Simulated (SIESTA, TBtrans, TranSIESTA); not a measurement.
# Green-function transport: Al chain with one bond drawn out by 0.5 Å, part 3 of 4

Wanted: T(E) and the current-voltage curve of Al chain with one bond drawn out by 0.5 Å. The current runs along the third cell vector; the first and last atoms are layers of the leads.

SIESTA 5.4.2, TranSIESTA 5.4.2 and TBtrans 5.4.2; LDA, numerical atomic orbitals (DZP), PseudoDojo norm-conserving files converted to PSML; Green functions with half-infinite leads (the session's first sound run).

So far, transmission at the Fermi level: step 4 (T(E) at 0 V) 1.70. Also open channels of the lead: step 4 2.00.

## 6. Transmission and current under bias, bias 0.2 V

This step: LDA, numerical atomic orbitals (DZP), PseudoDojo norm-conserving files converted to PSML; open system by non-equilibrium Green functions (TBtrans 5.4.2).

The transmission is formed anew from the Hamiltonian under bias, and the current is its integral weighted by the difference of the leads' Fermi functions.

The input, TBT.fdf:

```
TS.Voltage 0.2 eV
%block TBT.k
  1 0 0 0.0
  0 1 0 0.0
  0 0 1 0.0
%endblock TBT.k
%block TBT.Contour.line
  from -2.0125 eV to 2.0125 eV
  delta 0.025 eV
  method mid-rule
%endblock TBT.Contour.line
TBT.T.Bulk true
TBT.DOS.Gf true
TBT.T.Eig 3
TBT.Elecs.Eta 0.0001 eV
TBT.DOS.A true
TBT.Current.Orb true
%include DEV.fdf
```

Started as:

```bash
OMP_NUM_THREADS=1 mpirun -n 2 tbtrans TBT.fdf > main.tbt0.2.out
```

What it wrote:

```text
[set-up: chosen lines alone; mixer, timer, moment and ruler lines and repeats of a warning are left out throughout]
                           *  WELCOME TO TBtrans  *
reinit: Reading from file TBT.fdf
reinit: System Label: DEV
tbt: Number of transport k-points = 1
tbt: Electronic temperature (reference)             =  300.0000 K
tbt: Voltage                                        =    0.2000 Volts
tbt:           >> Electrodes <<
tbt: >> Left
tbt:   Chemical shift                               =    0.100000 eV
tbt:   Electronic temperature                       =  300.000000 K
tbt:   Electrode self-energy imaginary Eta          =  0.1000E-03 eV
tbt: >> Right
tbt:   Chemical shift                               =   -0.100000 eV
tbt:   Electronic temperature                       =  300.000000 K
tbt:   Electrode self-energy imaginary Eta          =  0.1000E-03 eV
ts:              >> TBtrans contour <<
 Left principal cell is perfect!
 Right principal cell is perfect!
Region (4): [A]-device
  [ 5 -- 8 ]
  [ 1 -- 4 ]
  [ 5 -- 7 ]
  [ 9 -- 12 ]
  [ 6 -- 8 ]
Region (2): [TRI] device region
tbt: [memory] sum of electrode and sparse: 625.641 kB
tbt: Estimated file size of DEV.TBT.nc: 1.677 MB
[...]
Currents (ensure entire Fermi function window):
Left -> Right, V [V] / I [A]: 0.200000     V / 0.131754E-04 A
Left -> Right, V [V] / P [W]: 0.200000     V / -.133109E-05 W
```

Run time: 1.7 s. Hardware: 2 MPI ranks of Arm Neoverse V2, shared host; peak memory 0.19 GiB.

Numbers from this step:

- current: 2.64e-5 A, both spins

One spin; bias 0.2 V; set to 0 where a lead has no channel. Transmission against energy, zero at the mean Fermi level:

```tsv
energy (eV)	transmission
-2.000	0.951
-1.800	0.966
-1.600	0.972
-1.400	0.780
-1.200	0
-1.000	0
-0.800	0
-0.600	0
-0.400	0
-0.225	1.80
-0.200	1.79
0.000	1.70
0.200	1.64
0.400	1.60
0.600	1.57
0.800	1.56
1.000	1.87
1.200	2.08
1.400	2.19
1.600	2.27
1.800	2.34
2.000	2.39
```

The current is 26.4 μA for both spins, so I/V is 1.70 G0. TBtrans prints one spin, half of that. By hand: Landauer's sum over the window from -0.1 to 0.1 eV: T at five even points is 1.73, 1.72, 1.70, 1.68, 1.67, Simpson's rule gives a mean of 1.70, and I ≈ 77.48 µS × 1.70 × 0.2 V = 26.3 μA, with sharp Fermi edges.

## 7. Self-consistent junction under bias, bias 0.4 V

This step: LDA, numerical atomic orbitals (DZP), PseudoDojo norm-conserving files converted to PSML; open system by non-equilibrium Green functions (TranSIESTA 5.4.2).

The bias moves on to 0.4 V from the last converged density.

The input, DEV.fdf:

```
SystemLabel DEV
NumberOfAtoms 12
NumberOfSpecies 1
%block ChemicalSpeciesLabel
  1 13 Al
%endblock ChemicalSpeciesLabel
LatticeConstant 1.0 Ang
%block LatticeVectors
  9.000000 0.000000 0.000000
  0.000000 9.000000 0.000000
  0.000000 0.000000 29.300000
%endblock LatticeVectors
AtomicCoordinatesFormat Ang
%block AtomicCoordinatesAndAtomicSpecies
  4.500000 4.500000 1.200000 1
  4.500000 4.500000 3.600000 1
  4.500000 4.500000 6.000000 1
  4.500000 4.500000 8.400000 1
  4.500000 4.500000 10.800000 1
  4.500000 4.500000 13.200000 1
  4.500000 4.500000 16.100000 1
  4.500000 4.500000 18.500000 1
  4.500000 4.500000 20.900000 1
  4.500000 4.500000 23.300000 1
  4.500000 4.500000 25.700000 1
  4.500000 4.500000 28.100000 1
%endblock AtomicCoordinatesAndAtomicSpecies
XC.Functional LDA
XC.Authors PW92
PAO.BasisSize DZP
PAO.EnergyShift 0.01 Ry
PAO.SplitNorm 0.15
Mesh.Cutoff 250 Ry
ElectronicTemperature 300 K
Spin non-polarized
MaxSCFIterations 120
SCF.MustConverge true
SCF.DM.Tolerance 0.002
SCF.H.Tolerance 0.03 eV
TS.SCF.DM.Tolerance 0.0001
TS.SCF.H.Tolerance 3.675e-04 Ry
SCF.Mixer.Method Pulay
SCF.Mixer.Weight 0.1
SCF.Mixer.History 4
WriteMullikenPop 1
%block kgrid.MonkhorstPack
  1 0 0 0.0
  0 1 0 0.0
  0 0 6 0.0
%endblock kgrid.MonkhorstPack
%block TS.Elecs
  Left
  Right
%endblock TS.Elecs
%block TS.Elec.Left
  HS ELEC.TSHS
  DM-init bulk
  chemical-potential Left
  semi-inf-direction -A3
  electrode-position 1
  bulk true
  Eta 0.0001 eV
  Out-of-core true
  tbt.Out-of-core false
%endblock TS.Elec.Left
%block TS.Elec.Right
  HS ELEC.TSHS
  DM-init bulk
  chemical-potential Right
  semi-inf-direction +A3
  electrode-position end -1
  bulk true
  Eta 0.0001 eV
  Out-of-core true
  tbt.Out-of-core false
%endblock TS.Elec.Right
%block TS.ChemPots
  Left
  Right
%endblock TS.ChemPots
%block TS.ChemPot.Left
  mu V/2
  contour.eq
    begin
      C-Left
      T-Left
    end
%endblock TS.ChemPot.Left
%block TS.Contour.C-Left
  part circle
  from -30.0 eV + V/2 to -10 kT + V/2
  points 25
  method g-legendre
%endblock TS.Contour.C-Left
%block TS.Contour.T-Left
  part tail
  from prev to inf
  points 10
  method g-fermi
%endblock TS.Contour.T-Left
%block TS.ChemPot.Right
  mu -V/2
  contour.eq
    begin
      C-Right
      T-Right
    end
%endblock TS.ChemPot.Right
%block TS.Contour.C-Right
  part circle
  from -30.0 eV - V/2 to -10 kT - V/2
  points 25
  method g-legendre
%endblock TS.Contour.C-Right
%block TS.Contour.T-Right
  part tail
  from prev to inf
  points 10
  method g-fermi
%endblock TS.Contour.T-Right
TS.Elecs.Neglect.Principal true
TS.Contours.Eq.Pole 2.5 eV
%block TS.Contours.nEq
  neq
%endblock TS.Contours.nEq
%block TS.Contour.nEq.neq
  part line
  from -|V|/2 - 5 kT to |V|/2 + 5 kT
  delta 0.02 eV
  method mid-rule
%endblock TS.Contour.nEq.neq
SaveElectrostaticPotential true
DM.UseSaveDM true
SolutionMethod transiesta
TS.Voltage 0.4 eV
TS.SCF.dQ.Converge false
TS.Contours.nEq.Eta 0.005 eV
```

Started as:

```bash
OMP_NUM_THREADS=1 mpirun -n 2 siesta DEV.fdf > main.scf0.4.out
```

What it wrote:

```text
[...]
initatomlists: Number of atoms, orbitals, and projectors:     12   156   216
siesta: k-grid: Number of k-points = 4
ts: Voltage                                         =    0.4000 Volts
Attempting to read DM, EDM from TSDE file... Succeeded...
InitMesh: MESH = 90 x 90 x 288 = 2332800
[...]
iscf     Eharris(eV)        E_KS(eV)     FreeEng(eV)     dDmax    Ef(eV) dHmax(eV)
[...]
ts-scf:   12     -998.812573     -998.823432     -998.823432  0.000808 -4.119589  0.007082
ts-q:    10.756    10.715     1.175    10.715     1.331 -0.242E-01
[...]
ts-q:    10.757    10.715     1.174    10.715     1.331 -0.234E-01
ts-scf:   15     -998.823249     -998.823487     -998.823487  0.000069 -4.119589  0.001502
[...]
SCF Convergence by DM+H criterion
max |DM_out - DM_in|         :     0.0000692997
max |H_out - H_in|      (eV) :     0.0015015017
     Q(TS) - Q(dev)          :    -0.0234243415
SCF cycle converged after 15 iterations
Total charge                  [Q]  :     35.97658
Excess charge                [dQ]  : -2.34243E-02
siesta:         Total =    -742.243235
siesta:         Fermi =      -4.119589
dhscf: Vacuum level (max, mean) =    0.110067   -0.163532 eV
Job completed
```

The job ended after 16 s (2 MPI ranks; peak memory 0.69 GiB).

Electrostatic, mean over the points within 1.5 Å of the atoms' projections. The potential energy less that at 0 V, bias 0.4 V by z:

```tsv
z (Å)	potential energy less that at 0 V, bias 0.4 V (eV)
0	0.200
1	0.185
2	0.168
3	0.149
4	0.130
5	0.112
6	0.0995
7	0.107
8	0.149
9	0.130
10	-0.0454
11	-0.138
12	-0.00790
13	0.0811
14	-0.00247
15	-0.0172
16	-0.0971
17	-0.141
18	-0.115
19	-0.162
20	-0.188
21	-0.194
22	-0.174
23	-0.158
24	-0.155
25	-0.158
26	-0.164
27	-0.173
28	-0.184
29	-0.197
```

The open region is not held to a fixed charge; it ends 0.023 electron under neutrality, which is small. Over a third of the bias falls in the electrode layers or within 2 Å of them; a longer scattering region was not tried.

## 8. Transmission and current under bias, bias 0.4 V

This step: LDA, numerical atomic orbitals (DZP), PseudoDojo norm-conserving files converted to PSML; open system by non-equilibrium Green functions (TBtrans 5.4.2).

Edit TBT.fdf of step 6 so:

```diff
@@ -1,2 +1,2 @@
-TS.Voltage 0.2 eV
+TS.Voltage 0.4 eV
 %block TBT.k
```

Started as:

```bash
OMP_NUM_THREADS=1 mpirun -n 2 tbtrans TBT.fdf > main.tbt0.4.out
```

What it wrote:

```text
[set-up: chosen lines alone; mixer, timer, moment and ruler lines and repeats of a warning are left out throughout]
                           *  WELCOME TO TBtrans  *
reinit: Reading from file TBT.fdf
reinit: System Label: DEV
tbt: Number of transport k-points = 1
tbt: Electronic temperature (reference)             =  300.0000 K
tbt: Voltage                                        =    0.4000 Volts
tbt:           >> Electrodes <<
tbt: >> Left
tbt:   Chemical shift                               =    0.200000 eV
tbt:   Electronic temperature                       =  300.000000 K
[...]
tbt:   Chemical shift                               =   -0.200000 eV
tbt:   Electronic temperature                       =  300.000000 K
tbt:   Electrode self-energy imaginary Eta          =  0.1000E-03 eV
ts:              >> TBtrans contour <<
 Left principal cell is perfect!
 Right principal cell is perfect!
Region (4): [A]-device
  [ 5 -- 8 ]
  [ 1 -- 4 ]
  [ 5 -- 7 ]
  [ 9 -- 12 ]
  [ 6 -- 8 ]
Region (2): [TRI] device region
tbt: [memory] sum of electrode and sparse: 625.641 kB
tbt: Estimated file size of DEV.TBT.nc: 1.677 MB
[...]
Currents (ensure entire Fermi function window):
Left -> Right, V [V] / I [A]: 0.400000     V / 0.204312E-04 A
Left -> Right, V [V] / P [W]: 0.400000     V / -.371524E-05 W
```

The job ended after 1.7 s (2 MPI ranks; peak memory 0.19 GiB).

One spin; bias 0.4 V; set to 0 where a lead has no channel. Table of transmission by energy, zero at the mean Fermi level:

```tsv
energy (eV)	transmission
-2.000	0.956
-1.900	0.962
-1.800	0.965
-1.700	0.959
-1.600	0.924
-1.500	0.697
-1.400	0
-1.300	0
-1.200	0
-1.100	0
-1.000	0
-0.900	0
-0.800	0
-0.700	0
-0.600	0
-0.500	0
-0.400	0
-0.300	0
-0.200	0
-0.100	1.47
0.000	1.44
0.100	1.43
0.200	1.42
0.300	1.43
0.400	1.44
0.500	1.45
0.600	1.47
0.700	1.49
0.800	1.51
0.900	1.53
1.000	1.55
1.100	1.93
1.200	2.07
1.300	2.16
1.400	2.23
1.500	2.28
1.600	2.32
1.700	2.36
1.800	2.39
1.900	2.42
2.000	2.44
```

The current is 40.9 μA for both spins, so I/V is 1.32 G0. TBtrans prints one spin, half of that.

## 9. The open system under bias, bias 0.6 V

This step: LDA, numerical atomic orbitals (DZP), PseudoDojo norm-conserving files converted to PSML; open system by non-equilibrium Green functions (TranSIESTA 5.4.2).

The bias moves on to 0.6 V from the last converged density.

Edit DEV.fdf of step 7 so:

```diff
@@ -134,3 +134,3 @@
 SolutionMethod transiesta
-TS.Voltage 0.4 eV
+TS.Voltage 0.6 eV
 TS.SCF.dQ.Converge false
```

Started as:

```bash
OMP_NUM_THREADS=1 mpirun -n 2 siesta DEV.fdf > main.scf0.6.out
```

What it wrote:

```text
[...]
initatomlists: Number of atoms, orbitals, and projectors:     12   156   216
siesta: k-grid: Number of k-points = 4
ts: Voltage                                         =    0.6000 Volts
Attempting to read DM, EDM from TSDE file... Succeeded...
InitMesh: MESH = 90 x 90 x 288 = 2332800
[...]
iscf     Eharris(eV)        E_KS(eV)     FreeEng(eV)     dDmax    Ef(eV) dHmax(eV)
[...]
ts-scf:   16     -998.943602     -998.941198     -998.941198  0.000347 -4.119589  0.003229
ts-q:    10.868    10.715     1.050    10.715     1.309 -0.580E-01
[...]
ts-q:    10.869    10.715     1.050    10.715     1.309 -0.577E-01
ts-scf:   19     -998.941215     -998.941961     -998.941961  0.000058 -4.119589  0.001249
[...]
SCF Convergence by DM+H criterion
max |DM_out - DM_in|         :     0.0000580954
max |H_out - H_in|      (eV) :     0.0012486273
     Q(TS) - Q(dev)          :    -0.0577463014
SCF cycle converged after 19 iterations
Total charge                  [Q]  :     35.94225
Excess charge                [dQ]  : -5.77463E-02
siesta:         Total =    -742.361710
siesta:         Fermi =      -4.119589
dhscf: Vacuum level (max, mean) =    0.210044   -0.235803 eV
Job completed
```

Run time: 20 s. Hardware: 2 MPI ranks; peak memory 0.69 GiB.

Electrostatic, mean over the points within 1.5 Å of the atoms' projections. Potential energy less that at 0 V, bias 0.6 V against z:

```tsv
z (Å)	potential energy less that at 0 V, bias 0.6 V (eV)
0	0.300
1	0.274
2	0.243
3	0.209
4	0.173
5	0.139
6	0.116
7	0.133
8	0.211
9	0.139
10	-0.246
11	-0.473
12	-0.220
13	-0.0251
14	-0.0811
15	-0.0994
16	-0.197
17	-0.272
18	-0.262
19	-0.310
20	-0.298
21	-0.297
22	-0.273
23	-0.249
24	-0.239
25	-0.239
26	-0.246
27	-0.257
28	-0.274
29	-0.295
```

The open region is not held to a fixed charge; it ends 0.058 electron under neutrality, which can shift levels. The potential overshoots the leads' levels inside the junction.

## 10. Transmission and current under bias, bias 0.6 V

This step: LDA, numerical atomic orbitals (DZP), PseudoDojo norm-conserving files converted to PSML; open system by non-equilibrium Green functions (TBtrans 5.4.2).

Edit TBT.fdf of step 8 so:

```diff
@@ -1,2 +1,2 @@
-TS.Voltage 0.4 eV
+TS.Voltage 0.6 eV
 %block TBT.k
```

Started as:

```bash
OMP_NUM_THREADS=1 mpirun -n 2 tbtrans TBT.fdf > main.tbt0.6.out
```

What it wrote:

```text
[set-up: chosen lines alone; mixer, timer, moment and ruler lines and repeats of a warning are left out throughout]
                           *  WELCOME TO TBtrans  *
reinit: Reading from file TBT.fdf
reinit: System Label: DEV
tbt: Number of transport k-points = 1
tbt: Electronic temperature (reference)             =  300.0000 K
tbt: Voltage                                        =    0.6000 Volts
tbt:           >> Electrodes <<
tbt: >> Left
tbt:   Chemical shift                               =    0.300000 eV
tbt:   Electronic temperature                       =  300.000000 K
[...]
tbt:   Chemical shift                               =   -0.300000 eV
tbt:   Electronic temperature                       =  300.000000 K
tbt:   Electrode self-energy imaginary Eta          =  0.1000E-03 eV
ts:              >> TBtrans contour <<
 Left principal cell is perfect!
 Right principal cell is perfect!
Region (4): [A]-device
  [ 5 -- 8 ]
  [ 1 -- 4 ]
  [ 5 -- 7 ]
  [ 9 -- 12 ]
  [ 6 -- 8 ]
Region (2): [TRI] device region
tbt: [memory] sum of electrode and sparse: 625.641 kB
tbt: Estimated file size of DEV.TBT.nc: 1.677 MB
[...]
Currents (ensure entire Fermi function window):
Left -> Right, V [V] / I [A]: 0.600000     V / 0.133149E-04 A
Left -> Right, V [V] / P [W]: 0.600000     V / -.215970E-05 W
```

Run time: 1.7 s. Hardware: 2 MPI ranks; peak memory 0.19 GiB.

One spin; bias 0.6 V; set to 0 where a lead has no channel. Transmission against energy, zero at the mean Fermi level:

```tsv
energy (eV)	transmission
-2.000	0.978
-1.800	0.964
-1.600	0.648
-1.400	0
-1.200	0
-1.000	0
-0.800	0
-0.600	0
-0.400	0
-0.200	0
0.000	0.764
0.200	1.06
0.400	1.22
0.600	1.37
0.800	1.50
1.000	1.60
1.200	2.04
1.400	2.29
1.600	2.40
1.800	2.47
2.000	2.51
```

The current is 26.6 μA for both spins, so I/V is 0.573 G0. TBtrans prints one spin, half of that. It rests on the potential of the step before, which overshoots the leads' levels, so it shares that doubt. By hand: Landauer's sum over the window from -0.3 to 0.3 eV: T at five even points is 0, 0, 0.764, 1.01, 1.15, Simpson's rule gives a mean of 0.559, and I ≈ 77.48 µS × 0.559 × 0.6 V = 26.0 μA, with sharp Fermi edges.

## 11. The open system under bias, bias 0.8 V

This step: LDA, numerical atomic orbitals (DZP), PseudoDojo norm-conserving files converted to PSML; open system by non-equilibrium Green functions (TranSIESTA 5.4.2).

The bias moves on to 0.8 V from the last converged density.

Edit DEV.fdf of step 9 so:

```diff
@@ -134,3 +134,3 @@
 SolutionMethod transiesta
-TS.Voltage 0.6 eV
+TS.Voltage 0.8 eV
 TS.SCF.dQ.Converge false
```

Started as:

```bash
OMP_NUM_THREADS=1 mpirun -n 2 siesta DEV.fdf > main.scf0.8.out
```

What it wrote:

```text
[...]
initatomlists: Number of atoms, orbitals, and projectors:     12   156   216
siesta: k-grid: Number of k-points = 4
ts: Voltage                                         =    0.8000 Volts
Attempting to read DM, EDM from TSDE file... Succeeded...
InitMesh: MESH = 90 x 90 x 288 = 2332800
[...]
iscf     Eharris(eV)        E_KS(eV)     FreeEng(eV)     dDmax    Ef(eV) dHmax(eV)
[...]
ts-scf:   12     -998.960976     -998.960722     -998.960722  0.000314 -4.119589  0.024628
ts-q:    10.920    10.715     0.986    10.715     1.302 -0.773E-01
[...]
ts-q:    10.919    10.715     0.987    10.715     1.302 -0.778E-01
ts-scf:   15     -998.954064     -998.955350     -998.955350  0.000087 -4.119589  0.003263
[...]
SCF Convergence by DM+H criterion
max |DM_out - DM_in|         :     0.0000872541
max |H_out - H_in|      (eV) :     0.0032634298
     Q(TS) - Q(dev)          :    -0.0778158150
SCF cycle converged after 15 iterations
Total charge                  [Q]  :     35.92218
Excess charge                [dQ]  : -7.78158E-02
siesta:         Total =    -742.375099
siesta:         Fermi =      -4.119589
dhscf: Vacuum level (max, mean) =    0.310028   -0.287099 eV
Job completed
```

Elapsed: 17 s, on 2 MPI ranks; peak memory 0.76 GiB.

Electrostatic, mean over the points within 1.5 Å of the atoms' projections. Table of potential energy less that at 0 V, bias 0.8 V by z:

```tsv
z (Å)	potential energy less that at 0 V, bias 0.8 V (eV)
0	0.400
1	0.366
2	0.327
3	0.283
4	0.237
5	0.194
6	0.166
7	0.195
8	0.295
9	0.167
10	-0.354
11	-0.702
12	-0.402
13	-0.136
14	-0.170
15	-0.181
16	-0.285
17	-0.377
18	-0.369
19	-0.424
20	-0.402
21	-0.397
22	-0.369
23	-0.338
24	-0.326
25	-0.325
26	-0.332
27	-0.346
28	-0.367
29	-0.393
```

The open region is not held to a fixed charge; it ends 0.078 electron under neutrality, which can shift levels. The potential overshoots the leads' levels inside the junction.

(Part 3 of 4 ends here.)

[Logs are printed without paths, hosts, clocks, repeated set-up lines and the standing remarks that a program may print on its own settings, such as how far it seeks lower states.]

[Hosts, paths, dates, database ids (printed as entryN), source tags and the programs' standing remarks are cut or masked in the printed files.]

[The hand estimate by Mott's formula is printed only where it lies within 25 % of the full integral.]
